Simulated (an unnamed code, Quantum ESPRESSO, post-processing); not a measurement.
# H-GaN-H chair, 1 layer in an electric field, part 2 of 2

Wanted: polarisability and gap of H-GaN-H chair, 1 layer against a perpendicular field.

Quantum ESPRESSO 7.5; plane-wave DFT, PBE, GBRV ultrasoft pseudopotentials; geometry and cross-check by the unnamed code with PAW datasets.

So far. Step 13 (Bands along a path: field 0.4 V/Å): Along this path the valence top lies at Γ and the conduction bottom at Γ. Step 14 (Valence density): The density integrates to 26.000 electrons, as the 26 of the input ask.

### Step 17. Polarisability from the dipole between 0 and 0.1 V/A

Read from the output:

- change of slope in the vacuum: 0.10000 eV/Å
- polarisability a cell: 2.455 Å³
- sheet polarisability 4πα/A: 3.431 Å

The change of the potential energy, second field less first by z:

z (Å), change of the potential energy, second field less first (eV) and a bar from the least value:
```
      0.0     -0.415 #######
      0.5     -0.784 
      1.0     -0.734 #
      1.5     -0.684 ##
      2.0     -0.634 ###
      2.5     -0.584 ####
      3.0     -0.534 #####
      3.5     -0.484 ######
      4.0     -0.434 #######
      4.5     -0.384 ########
      5.0     -0.334 #########
      5.5     -0.284 ##########
      6.0     -0.235 ###########
      6.5     -0.185 ############
      7.0     -0.137 ############
      7.5     -0.091 #############
      8.0     -0.052 ##############
      8.5     -0.025 ###############
      9.0     -0.012 ###############
      9.5     -0.004 ###############
     10.0      0.000 ###############
     10.5      0.012 ###############
     11.0      0.027 ################
     11.5      0.037 ################
     12.0      0.052 ################
     12.5      0.084 #################
     13.0      0.126 ##################
     13.5      0.174 ##################
     14.0      0.223 ###################
     14.5      0.273 ####################
     15.0      0.323 #####################
     15.5      0.373 ######################
     16.0      0.423 #######################
     16.5      0.473 ########################
     17.0      0.523 #########################
     17.5      0.573 ##########################
     18.0      0.623 ###########################
     18.5      0.673 ############################
     19.0      0.723 #############################
     19.5      0.773 ##############################
     20.0     -0.033 ##############
```

### Step 18. Dipole against field

The dipole along the normal, dipole moment by applied field:

```tsv
applied field (V/Å)	dipole along the normal, dipole moment (e·Å)
0.000	-0.164
0.100	-0.147
0.200	-0.130
0.400	-0.0958
```

### Step 19. Cross-check with the unnamed code: field 0.1 V/Å

A second code with its own PAW datasets, on the same atoms.

Level of this step: plane-wave DFT, PBE, unnamed-code PAW (unnamed code).

The input, input.yaml:

```yaml
crystal:
  lattice:
    - [3.2225063617, 0.0, 0.0]
    - [-1.6112531809, 2.7907723731, 0.0]
    - [0.0, 0.0, 20.1933333333]
  atoms:
    - { symbol: H, position: [0.6666666667, 0.3333333333, 0.4186845278] }
    - { symbol: "N", position: [0.6666666667, 0.3333333333, 0.4694332417] }
    - { symbol: Ga, position: [0.3333333333, 0.6666666667, 0.5049524356] }
    - { symbol: H, position: [0.3333333333, 0.6666666667, 0.5816739349] }
kpoints:
  mp_grid: { grid: [12, 12, 1] }
hamiltonian:
  xc: pbe
scf:
  occupations: { method: fermi_dirac, width: 0.054 }
  convergence: { dr2_threshold: 1.0e-09 }
efield:
  axis: 3
  dipole_correction: true
  ramp_position: 0.97
  ramp_width: 0.04
  amplitude: 0.1
output:
  write_potential: true
  write_density: true
  volumetric_format: npy
```

Launch:

```sh
$ dft run input.yaml --threads 4 --pin off --max-ram 8192MiB --backend cpu --events-out ev --progress --plain --runs-dir out
```

Elapsed: 2.4 s, on 4 threads of Arm Neoverse V1, shared host; peak memory 0.4 GiB; 8.8 s of CPU time.

Read from the output:

| Quantity | Value |
| --- | --- |
| free energy | -4199.6094 eV |
| Fermi energy | -2.270 eV |
| gap by band count | 2.868 eV |
| dipole along the normal | -0.1467 e·Å |

At 0.1 V/Å the unnamed code's dipole is -0.1467 e Å against -0.1473 from pw.x.

### Step 20. Cross-check with the unnamed code: field -0.1 V/Å

input.yaml is the input of step 19 with these lines changed:

```diff
@@ -22,3 +22,3 @@
   ramp_width: 0.04
-  amplitude: 0.1
+  amplitude: -0.1
 output:
```

Wall time 2.4 s (4 threads); peak memory 0.4 GiB; 8.7 s of CPU time.

Read from the output:

* free energy: -4199.6422 eV
* Fermi energy: -2.178 eV
* gap by band count: 3.080 eV
* dipole along the normal: -0.1808 e·Å

### Step 21. Dipole against field, the unnamed code

The dipole along the normal, dipole moment by applied field:

```tsv
applied field (V/Å)	dipole along the normal, dipole moment (e·Å)
-0.1000	-0.181
0.0000	-0.164
0.1000	-0.147
```

### Step 22. SCF with pw.x, with degauss = 0.005 and conv_thr = 1e-06

How much does a setting matter? One run is repeated with a change.

Level of this step: plane-wave DFT, PBE, GBRV ultrasoft pseudopotentials (Quantum ESPRESSO 7.5).

The input, f1.w0.in:

```
&control
  prefix = 'f1.w0'
  outdir = './out'
  pseudo_dir = './pseudo'
  calculation = 'scf'
  tprnfor = .true.
  tefield = .true.
  dipfield = .true.
/
&system
  ibrav = 0
  nat = 4
  ntyp = 3
  ecutwfc = 40
  ecutrho = 200
  occupations = 'smearing'
  smearing = 'fd'
  degauss = 0.005
  edir = 3
  emaxpos = 0.97
  eopreg = 0.04
  eamp = 0.00194469
/
&electrons
  conv_thr = 1e-06
  mixing_beta = 0.4
  electron_maxstep = 120
  mixing_mode = 'plain'
/
ATOMIC_SPECIES
  H   1.0080  h_pbe_v1.4.uspp.F.UPF
  N   14.0070  n_pbe_v1.2.uspp.F.UPF
  Ga  69.7230  ga_pbe_v1.4.uspp.F.UPF
CELL_PARAMETERS angstrom
  3.22250636174374 0.00000000000000 0.00000000000000
  -1.61125318087187 2.79077237312704 0.00000000000000
  0.00000000000000 0.00000000000000 20.19333333330000
ATOMIC_POSITIONS crystal
  H   0.666666666667 0.333333333333 0.418684527787
  N   0.666666666667 0.333333333333 0.469433241726
  Ga  0.333333333333 0.666666666667 0.504952435552
  H   0.333333333333 0.666666666667 0.581673934935
K_POINTS automatic
  12 12 1 0 0 0
```

Launch:

```sh
$ OMP_NUM_THREADS=1 mpirun -n 4 pw.x -nk 4 -in f1.w0.in > f1.w0.out
```

Beside the run it was changed from:

```tsv
quantity	this run	unchanged run	difference
dipole along the normal (e·Å)	-0.1472	-0.1473	8.3e-5
free energy (eV)	-5957.609	-5957.609	2.3e-6
SCF iterations	8	6
```

The free energy moves by +0.00058 meV an atom.

This run starts from superposed atoms, the unchanged one from a saved density, so their iteration counts don't compare.

The physical values in this table move by up to 0.057 %.

### Step 23. SCF with pw.x, with edir = 1

One more run, with a changed input.

The input, f1.bad.in:

```
&control
  prefix = 'f1.bad'
  outdir = './out'
  pseudo_dir = './pseudo'
  calculation = 'scf'
  tprnfor = .true.
  tefield = .true.
  dipfield = .true.
/
&system
  ibrav = 0
  nat = 4
  ntyp = 3
  ecutwfc = 40
  ecutrho = 200
  occupations = 'smearing'
  smearing = 'fd'
  degauss = 0.004
  edir = 1
  emaxpos = 0.97
  eopreg = 0.04
  eamp = 0.00194469
/
&electrons
  conv_thr = 1e-09
  mixing_beta = 0.4
  electron_maxstep = 60
  mixing_mode = 'plain'
/
ATOMIC_SPECIES
  H   1.0080  h_pbe_v1.4.uspp.F.UPF
  N   14.0070  n_pbe_v1.2.uspp.F.UPF
  Ga  69.7230  ga_pbe_v1.4.uspp.F.UPF
CELL_PARAMETERS angstrom
  3.22250636174374 0.00000000000000 0.00000000000000
  -1.61125318087187 2.79077237312704 0.00000000000000
  0.00000000000000 0.00000000000000 20.19333333330000
ATOMIC_POSITIONS crystal
  H   0.666666666667 0.333333333333 0.418684527787
  N   0.666666666667 0.333333333333 0.469433241726
  Ga  0.333333333333 0.666666666667 0.504952435552
  H   0.333333333333 0.666666666667 0.581673934935
K_POINTS automatic
  12 12 1 0 0 0
```

Launch:

```sh
$ OMP_NUM_THREADS=1 mpirun -n 4 pw.x -nk 4 -in f1.bad.in > f1.bad.out
```

Residual by cycle:

cycle, log10 residual and a bar from the least value:
```
        1        0.7 ##############################
        2       -0.4 ###########################
        3       -1.4 ########################
        4       -2.4 #####################
        5       -2.4 #####################
        6       -3.3 ##################
        7       -5.1 #############
        8       -5.8 ###########
        9       -6.8 ########
       10       -8.0 ####
       11       -8.4 ###
       12       -9.5
```

The SCF loop closed, but a setting was changed on purpose, so the numbers serve as a test and not as the result.

The fault put into the input: the field along an axis without vacuum (system.edir = 1).

The sawtooth now points along the plane and cuts through the slab, so dipole and levels describe no physical state.

### Step 24. The arithmetic

α = Δp/E = (-0.14728 − (-0.16433)) e Å / 0.1 V/Å = 0.1705 e Å²/V; times e/(4πε₀) = 14.40 V Å this is 2.455 Å³. With A = 8.993 Å², 4πα/A = 3.431 Å.

### Step 25. Outcome

| Quantity | Value |
| --- | --- |
| polarisability along the normal, a cell | 2.46 Å³ |
| sheet polarisability 4πα/A | 3.43 Å |
| dipole without a field | -0.164 e·Å |
| Kohn-Sham ionisation potential, upper face | 7.48 eV |
| gap along the path at 0 V/Å | 2.98 eV |
| gap along the path at 0.2 V/Å | 2.69 eV |
| gap along the path at 0.4 V/Å | 2.01 eV |

In words: The sheet answers a field with a polarisability of 2.46 Å³ a cell, or 4πα/A = 3.43 Å (PBE, GBRV ultrasoft). In pw.x the dipole follows the field linearly over the range tried. A perfect conductor 3.43 Å thick would screen alike; the outer atoms lie 3.29 Å apart. At 0.1 V/Å the sheet takes 0.343 eV off the potential drop. At 0.2 V/Å the gap along the path goes from 2.98 to 2.69 eV. Quantum ESPRESSO and the unnamed code give 2.455 and 2.459 Å³ for the polarisability (pw.x from 0 and 0.1 V/Å, the unnamed code from ±0.1 V/Å), which agree. The ions stay at their zero-field places, so this is the electrons' response alone. Semilocal gaps are too small, and in strong fields empty levels can belong to the vacuum. Spin-orbit coupling is left out; depending on the atoms that carry the levels of interest, it can split and shift them by some tens of meV.

[Logs are printed without paths, hosts, clocks, repeated set-up lines and the standing remarks that a program may print on its own settings, such as how far it seeks lower states.]

[Hosts, paths, dates, database ids (printed as entryN), source tags and the programs' standing remarks are cut or masked in the printed files.]

[Maps of the electrostatic potential energy from the unnamed code leave out the sawtooth potential of an applied field or a dipole correction, so their vacuum need not be flat; planar profiles and work functions include it.]
